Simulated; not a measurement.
# SnS2/SnS2 (1T multilayer): band gap by G0W0 on PBE

Aim: the quasiparticle gap of SnS2/SnS2 (1T multilayer), starting from PBE.

Main program and level: unnamed code; PBE, then G0W0 on it, plane waves, PAW.

Report form: the programs' logs are mostly left out.

**1. The starting structure**

The cell holds 6 atoms: 2 Sn and 4 S. Cell: a = 3.700 Å, b = 3.700 Å, c = 44.800 Å, α = 90.0°, β = 90.0°, γ = 120.0°. Regions: layer 1 (SnS2), 3 atoms (1 Sn and 2 S); layer 2 (SnS2), 3 atoms (1 Sn and 2 S). Vacuum lies along c.

The start is a generated structure, not a measured one. At the settings of the band run the largest force is still 0.09 eV/Å. The Coulomb interaction is cut off across the vacuum.

**2. Relaxation**

The structure is relaxed first.

This step: DFT, PBE-D3(BJ), plane waves, PAW; PAW set soft_1.

input.yaml reads:

```yaml
crystal:
  lattice:
    - [3.7, 0.0, 0.0]
    - [-1.85, 3.204293994, 0.0]
    - [0.0, 0.0, 44.8]
  atoms:
    - { symbol: Sn, position: [0.0, 0.0, 0.4341517857] }
    - { symbol: S, position: [0.3333333333, 0.6666666667, 0.4665178572] }
    - { symbol: S, position: [0.6666666667, 0.3333333333, 0.4017857142] }
    - { symbol: Sn, position: [0.0, 0.0, 0.5658482143] }
    - { symbol: S, position: [0.3333333333, 0.6666666667, 0.5982142858] }
    - { symbol: S, position: [0.6666666667, 0.3333333333, 0.5334821428] }
  periodic: [true, true, false]
kpoints:
  mp_grid: { grid: [6, 6, 1] }
hamiltonian:
  xc: pbe
  dispersion: d3bj
  pseudopotentials: { kind: paw, paw: { folder: soft_1 } }
scf:
  occupations: { method: fermi_dirac, width: 0.02 }
relax:
  f_tol: 0.01
  max_steps: 100
  cell: {}
```

On the command line:

```bash
$ dft run input.yaml --threads 3 --pin off --max-ram 92160MiB --backend cuda --events-out ev --progress --plain --runs-dir out --devices 1 --max-vram 13GiB
```

Wall time 26 s (1 × NVIDIA H100 80GB HBM3 (shared by 6 runs) with 3 threads of AMD EPYC 7R13 (Zen 3), shared host); peak memory 1 GiB; 47 s of CPU time.

The steps of the relaxation:

| step | energy less that of the first step (eV) | largest force component (eV/Å) | volume (Å³) |
| --- | --- | --- | --- |
| 1 | 0.0000 | 0.2328 | 531.14 |
| 2 | 0.0413 | 0.5492 | 513.88 |
| 3 | -0.0206 | 0.0174 | 524.08 |
| 4 | -0.0213 | 0.0212 | 521.15 |
| 5 | -0.0215 | 0.0017 | 522.41 |
| 6* | -0.0213 | 0.0017 | 522.41 |

Relaxation steps marked * repeat the geometry before them on a plane-wave basis chosen anew for their cell, so energy and pressure can jump there. Relaxation step 2 was tried and not accepted.

The run keeps the 12 symmetry operations that it works with, so distortions that break them were not tested.

| cell as run | before | after | change |
| --- | --- | --- | --- |
| a (Å) | 3.700 | 3.669 | -0.8 % |
| b (Å) | 3.700 | 3.669 | -0.8 % |

The atoms that moved most (Å, along periodic axes as changes of fractional coordinates times the final cell, across vacuum about the mean position):

| atom | dx | dy | dz | length |
| --- | --- | --- | --- | --- |
| S6 | 0.000 | 0.000 | -0.077 | 0.077 |
| S2 | 0.000 | 0.000 | 0.077 | 0.077 |
| Sn4 | 0.000 | 0.000 | -0.048 | 0.048 |
| Sn1 | 0.000 | 0.000 | 0.048 | 0.048 |
| S3 | 0.000 | 0.000 | 0.017 | 0.017 |
| S5 | 0.000 | 0.000 | -0.017 | 0.017 |

Final coordinates:

```cif
data_structure
_symmetry_space_group_name_H-M 'P 1'
_symmetry_Int_Tables_number 1
_cell_length_a 3.6694
_cell_length_b 3.6694
_cell_length_c 44.8000
_cell_angle_alpha 90.000
_cell_angle_beta 90.000
_cell_angle_gamma 120.000
_cell_volume 522.41
loop_
_atom_site_label
_atom_site_type_symbol
_atom_site_fract_x
_atom_site_fract_y
_atom_site_fract_z
_atom_site_occupancy
Sn1 Sn 0.00000 0.00000 0.43522 1
S2 S 0.33333 0.66667 0.46823 1
S3 S 0.66667 0.33333 0.40216 1
Sn4 Sn 0.00000 0.00000 0.56478 1
S5 S 0.33333 0.66667 0.59784 1
S6 S 0.66667 0.33333 0.53177 1
```

The program's warnings for this run: band table not solved further.

**3. The PBE band structure**

Levels along a band path and on the mesh show where this functional puts the band edges.

This step: DFT, PBE, plane waves, PAW; PAW set soft_1.

The cell differs from the one that the last finished run ended in (c 44.800 → 40.700 Å).

input.yaml reads:

```yaml
crystal:
  lattice:
    - [3.6694479733, 0.0, 0.0]
    - [-1.8347239866, 3.1778351627, 0.0]
    - [0.0, 0.0, 40.7]
  atoms:
    - { symbol: Sn, position: [0.0, 0.0, 0.4286956786] }
    - { symbol: S, position: [0.3333333333, 0.6666666667, 0.4650319667] }
    - { symbol: S, position: [0.6666666667, 0.3333333333, 0.3923029132] }
    - { symbol: Sn, position: [0.0, 0.0, 0.5713043214] }
    - { symbol: S, position: [0.3333333333, 0.6666666667, 0.6076970868] }
    - { symbol: S, position: [0.6666666667, 0.3333333333, 0.5349680333] }
  periodic: [true, true, false]
kpoints:
  mp_grid: { grid: [6, 6, 1] }
  band_path:
    path:
      - [0, 0, 0]
      - [0.5, 0, 0]
      - [0.3333333333333, 0.3333333333333, 0]
      - [0, 0, 0]
    npoints: 10
hamiltonian:
  xc: pbe
  pseudopotentials: { kind: paw, paw: { folder: soft_1 } }
scf:
  occupations: { method: fermi_dirac, width: 0.02 }
  n_extra_bands: 6
output:
  eigenvalues: true
  forces: true
  stress: true
  write_density: true
  write_potential: true
  elf: true
  volumetric_format: npy
```

Wall time 9 s (1 × NVIDIA H100 80GB HBM3 (shared by 6 runs) with 3 threads); peak memory 1.1 GiB; 16 s of CPU time.

Numbers from this step:

| Property | Result |
| --- | --- |
| filled bands | 26 |
| gap | 1.519 eV |
| valence top at | k = (0.150, 0.000, 0.000) |
| conduction bottom at | M |
| least direct gap | 1.734 eV |
| cell height | 40.70 Å |
| thickness between outer atoms | 8.767 Å |
| ionisation potential (top face) | 6.739 eV |
| electron affinity (top face) | 5.220 eV |

Over mesh and path the gap is 1.519 eV, from k = (0.150, 0.000, 0.000) to k = (0.500, 0.000, 0.000). The least direct gap found is 1.734 eV, at k = (0.500, 0.000, 0.000).

Electronic bands along the path, in eV, zero at the top of the highest nominally filled band:

| point | band 23 | band 24 | band 25 | band 26 | band 27 | band 28 | band 29 | band 30 |
| --- | --- | --- | --- | --- | --- | --- | --- | --- |
| Γ | -0.19 | -0.19 | -0.11 | -0.11 | 2.18 | 2.83 | 3.78 | 3.82 |
| halfway | -0.89 | -0.21 | -0.21 | -0.05 | 2.37 | 2.70 | 4.81 | 5.05 |
| M | -0.70 | -0.50 | -0.42 | -0.21 | 1.52 | 1.67 | 4.65 | 4.77 |
| halfway | -0.96 | -0.79 | -0.53 | -0.30 | 2.23 | 2.36 | 5.53 | 5.75 |
| K | -0.99 | -0.99 | -0.40 | -0.40 | 2.32 | 2.88 | 5.76 | 5.76 |
| halfway | -0.96 | -0.81 | -0.46 | -0.04 | 2.82 | 2.83 | 5.47 | 5.59 |
| Γ | -0.19 | -0.19 | -0.11 | -0.11 | 2.18 | 2.83 | 3.78 | 3.82 |

ELF in the ca plane at fractional y = 0.000, with atoms of Sn within 0.2 Å of it. It is the smooth field of the valence electrons, not physical close to the nuclei.

Ten even steps from '0' (0.00) to '9' (0.76), each cell a mean:
```
00000000000000000000122000232100000012200023
00000000000000000012333212333210001233321233
00000000000000001346664333456641003566433345
00000000000000013689986323589973016898632358
00000000000000024799997312589984027999731258
00000000000000014799997322589984027999732258
00000000000000002467875323478762015787532347
00000000000000000123443322345421002344332234
00000000000000000001233101232100000123310123
00000000000000000000122000132000000012200013
```
Columns run along c (16.0 Å, from fractional 0.21 to 0.61 of the cell), rows up along a (3.7 Å). Atoms in or near the plane, at fractional coordinates: Sn at (0.43, 0.00), Sn at (0.57, 0.00).

Electrostatic potential energy in the ca plane at fractional y = 0.000, with atoms of Sn within 0.2 Å of it. With pseudopotentials it is smooth inside the atoms' cores, unlike the true potential.

Ten even steps from '0' (-33 eV) to '9' (0 eV), each cell a mean:
```
99999999999999999999860386047999999986038603
99999999999999999999873000168999999987300016
99999999999999999999887534678899999988753467
99999999999999999998888877888899999888887788
99999999999999999998778888887789999877888888
99999999999999999998788888887889999878888888
99999999999999999998887666788899999888766678
99999999999999999999885201478999999988520147
99999999999999999999871042058999999987104205
99999999999999999999860598037999999986059813
```
Columns run along c (16.0 Å, from fractional 0.21 to 0.61 of the cell; values clipped at the 3rd and 97th percentile), rows up along a (3.7 Å). Atoms in or near the plane, at fractional coordinates: Sn at (0.43, 0.00), Sn at (0.57, 0.00).

**4. One-shot GW**

G0W0 replaces the xc potential by a self-energy built once from the orbitals of the start. Levels are corrected in the window of bands that the input names, at points of the mesh.

This step: G0W0 on PBE, plane waves, PAW; PAW set soft_1.

input.yaml, the sections that differ from step 3:

```yaml
kpoints:
  mp_grid: { grid: [6, 6, 1] }
scf:
  occupations: { method: fixed }
  convergence: { dr2_threshold: 1.0e-10 }
gw:
  n_empty_bands: 631
  ecut_chi: 70.0
  qp_bands: [v2, c2]
  qp_kpoints: band_edges
  screening: { model: contour_deformation }
# crystal, hamiltonian: as in step 3
# output: removed
```

The job ended after 62 s (1 × NVIDIA H100 80GB HBM3 (shared by 6 runs) with 3 threads; peak memory 2.4 GiB; 99 s of CPU time).

Numbers from this step:

- bands summed: 657
- plane waves in the screening matrix: 673
- q-points in the mesh: 36
- G0W0 gap over the corrected points: 2.530 eV
- k of the valence top: 0, 0.1667, 0
- k of the conduction bottom: 0, -0.5, 0
- starting gap on the mesh: 1.520 eV
- Z at the valence top: 0.7320
- Z at the conduction bottom: 0.7653
- least direct G0W0 gap over the corrected points: 2.775 eV

Over all 7 irreducible mesh points the G0W0 gap is 2.530 eV, from k = (0.000, 0.167, 0.000) to k = (0.000, -0.500, 0.000). The PBE gap of this run on the mesh is 1.520 eV. The two states that bound the G0W0 gap lie that far apart at the start, so the correction of the gap is 2.530 − 1.520 = +1.010 eV.

Labels follow the order of the start: v1 is the top filled band, c1 the lowest empty one; levels that stay degenerate share a row, the window can cut a multiplet, doubted levels are not marked in this list, bands outside the window were not corrected, and the list may be a part of the corrected levels. The levels before and after the correction (eV, zero at the valence-band top of each column):

|  | conduction bottom | valence top |
| --- | --- | --- |
| Kohn-Sham | 1.52 | 0.00 |
| G0W0 | 2.53 | 0.00 |

|  | level | occupation | energy (eV) |
| --- | --- | --- | --- |
| Kohn-Sham | (0 0.167 0) v2 | 2 | -0.126 |
| Kohn-Sham | (0 0.167 0) v1 | 2 | 0.000 |
| Kohn-Sham | (0 0.167 0) c1 | 0 | 2.799 |
| Kohn-Sham | (0 0.167 0) c2 | 0 | 2.994 |
| Kohn-Sham | (0 -0.5 0) v2 | 2 | -0.420 |
| Kohn-Sham | (0 -0.5 0) v1 | 2 | -0.214 |
| Kohn-Sham | (0 -0.5 0) c1 | 0 | 1.520 |
| Kohn-Sham | (0 -0.5 0) c2 | 0 | 1.671 |
| G0W0 | (0 0.167 0) v2 | 2 | -0.139 |
| G0W0 | (0 0.167 0) v1 | 2 | 0.000 |
| G0W0 | (0 0.167 0) c1 | 0 | 3.933 |
| G0W0 | (0 0.167 0) c2 | 0 | 4.152 |
| G0W0 | (0 -0.5 0) v2 | 2 | -0.472 |
| G0W0 | (0 -0.5 0) v1 | 2 | -0.245 |
| G0W0 | (0 -0.5 0) c1 | 0 | 2.530 |
| G0W0 | (0 -0.5 0) c2 | 0 | 2.677 |

The parts of the quasiparticle energy for the two states that bound the G0W0 gap, in eV on the run's own scale (QP = start + Σx + Σc − Vxc, with Σc at the quasiparticle energy):

| edge | k | band | start | Σx | Σc | Vxc | Z | QP |
| --- | --- | --- | --- | --- | --- | --- | --- | --- |
| valence top | (0.000, 0.167, 0.000) | 26 | −6.739 | −18.254 | 1.931 | −15.919 | 0.732 | −7.143 |
| conduction bottom | (0.000, -0.500, 0.000) | 27 | −5.220 | −10.742 | −2.979 | −14.329 | 0.765 | −4.613 |

**5. Spin-orbit coupling**

This run has two-component orbitals with spin-orbit coupling.

This step: DFT, PBE with spin-orbit coupling, plane waves, PAW; PAW set soft_1.

input.yaml, as its differences from that of step 4:

```diff
@@ -15,13 +15,21 @@
   mp_grid: { grid: [6, 6, 1] }
+  band_path:
+    path:
+      - [0.0, 0.0, 0.0]
+      - [0.5, 0.0, 0.0]
+      - [0.3333333333, 0.3333333333, 0.0]
+      - [0.15, 0.0, 0.0]
+    npoints: 1
 hamiltonian:
   xc: pbe
-  pseudopotentials: { kind: paw, paw: { folder: soft_1 } }
+  pseudopotentials: { kind: paw_fr, paw: { folder: soft_1 } }
 scf:
   occupations: { method: fixed }
-  convergence: { dr2_threshold: 1.0e-10 }
-gw:
-  n_empty_bands: 631
-  ecut_chi: 70.0
-  qp_bands: [v2, c2]
-  qp_kpoints: band_edges
-  screening: { model: contour_deformation }
+  n_extra_bands: 12
+magnetization:
+  noncollinear: true
+  spin_orbit: true
+output:
+  eigenvalues: true
+  forces: true
+  stress: true
```

It took 13 s on 1 × NVIDIA H100 80GB HBM3 (shared by 6 runs) with 3 threads; peak memory 1.1 GiB; 19 s of CPU time.

Numbers from this step:

```yaml
gap: 1.520 eV
valence_top_at: k = (0.150, 0.000, 0.000)
conduction_bottom_at: M
least_direct_gap: 1.737 eV
cell_height: 40.70 Å
thickness_between_outer_atoms: 8.767 Å
ionisation_potential_top_face: 6.734 eV
electron_affinity_top_face: 5.214 eV
```

Over mesh and listed points the gap is 1.520 eV, from k = (0.150, 0.000, 0.000) to k = (0.500, 0.000, 0.000). The least direct gap found is 1.737 eV, at k = (0.500, 0.000, 0.000). PBE+SOC against PBE: 1.520 − 1.519 = +0.001 eV, with the same mesh, set of files (read in its fully relativistic form for the spin-orbit run) and cutoff, and both edges at the same k points. The spin-orbit run sees mesh and listed points alone, so its gap is an upper bound: the coupling can move an edge off these points, and the change over the zone, its sign included where it is small, is not known.

**6. The runs together**

Each gap is the least one over the points named; times are wall times on shared hosts, not benchmarks. A G0W0 time includes the run's own self-consistent start. Runs with listed points see these and the mesh alone, so an edge that moves elsewhere is missed. Rows marked * are further runs, not shown as steps, whose inputs differ from the G0W0 step on the same start in the columns given; solver thresholds can differ too. Symmetry makes (0.500, 0.000, 0.000) and (0.000, -0.500, 0.000) one point.

| level | mesh | files, cutoff | bands summed, screening | points | gap (eV) | valence top | conduction bottom | least direct gap (eV) | time |
| --- | --- | --- | --- | --- | --- | --- | --- | --- | --- |
| PBE | 6×6×1 | soft_1 PAW, 420 eV | - | mesh and path | 1.519 | (0.150, 0.000, 0.000) | (0.500, 0.000, 0.000) | 1.734 | 9 s |
| PBE+SOC | 6×6×1 | soft_1 PAW, 420 eV | - | mesh and listed points | 1.520 | (0.150, 0.000, 0.000) | (0.500, 0.000, 0.000) | 1.737 | 13 s |
| G0W0@PBE* | 6×6×1 | soft_1 PAW, 420 eV | 278, 38 eV | all 7 irreducible mesh points | 2.535 | (0.000, 0.167, 0.000) | (0.000, -0.500, 0.000) | 2.795 | 39 s |
| G0W0@PBE | 6×6×1 | soft_1 PAW, 420 eV | 657, 70 eV | all 7 irreducible mesh points | 2.530 | (0.000, 0.167, 0.000) | (0.000, -0.500, 0.000) | 2.775 | 62 s |

**7. Summary of results**

```
PBE gap over mesh and path                      : 1.519 eV, from k = (0.150, 0.000, 0.000) to k = (0.500, 0.000, 0.000)
G0W0@PBE gap over all 7 irreducible mesh points : 2.530 eV, from k = (0.000, 0.167, 0.000) to k = (0.000, -0.500, 0.000)
PBE+SOC gap over mesh and listed points         : 1.520 eV
GW settings                                     : 6×6×1 mesh, 631 empty bands, screening to 70 eV, PAW set soft_1 files
known limits                                    : finite bands, screening cutoff and k mesh; no spin-orbit coupling in G0W0; screening cutoff under 40 eV in some runs
```

What this shows: Over all 7 irreducible mesh points the G0W0 gap is 2.530 eV, from k = (0.000, 0.167, 0.000) to k = (0.000, -0.500, 0.000). The PBE gap of this run on the mesh is 1.520 eV. The two states that bound the G0W0 gap lie that far apart at the start, so the correction of the gap is 2.530 − 1.520 = +1.010 eV. The valence state moves by −7.143 − (−6.739) = −0.404 eV and the conduction state by −4.613 − (−5.220) = +0.607 eV, on the run's own scale; with 278 bands the edge states move by −0.113 and +0.903 eV, so the split between the edges depends on the bands and cutoff. Over mesh and path, PBE puts the valence top at k = (0.150, 0.000, 0.000), which is no corrected point. The start's gap on the mesh of the G0W0 run, 1.520 eV, is no wider than the 1.519 eV found there, so it is not shown that this mesh misses an edge. Levels at other points were not corrected, so a lower G0W0 gap elsewhere in the zone is not ruled out. From 278 bands and 38 eV to 657 bands and 70 eV the gap moves by 2.530 − 2.535 = −0.005 eV; bands and screening cutoff rise together, so their parts are not told apart. Two runs can't test a law of convergence, so the limit is not known. PBE+SOC against PBE: 1.520 − 1.519 = +0.001 eV, with the same mesh, set of files (read in its fully relativistic form for the spin-orbit run) and cutoff, and both edges at the same k points. The spin-orbit run sees mesh and listed points alone, so its gap is an upper bound: the coupling can move an edge off these points, and the change over the zone, its sign included where it is small, is not known. What spin-orbit coupling does to the G0W0 levels was not computed, so no sum with the G0W0 gap is formed. The G0W0 runs are scalar-relativistic. No pair of G0W0 runs that differ in the mesh alone is shown (6×6×1 is a supercell whose nearest images lie 22 Å apart), so the error from the mesh is not known here. G0W0 is shown with one set of atomic data (soft_1 PAW), so the error from the files is not known here. A screening cutoff under 40 eV is crude: G0W0@PBE with 278 bands at 38 eV.

[Paths, hosts, dates, memory and timing lines, banners, echoed tables and standing remarks are left out of the program output.]

[Logs are printed without paths, hosts, clocks, repeated set-up lines and the standing remarks that a program may print on its own settings, such as how far it seeks lower states.]

[Runs of the session that timed out or met a known fault of the program may be left out.]

[Cells called generated may have been cut or substituted from an entry of the Crystallography Open Database or the Materials Project.]

[Hosts, paths, dates, database ids (printed as entryN), source tags and the programs' standing remarks are cut or masked in the printed files.]
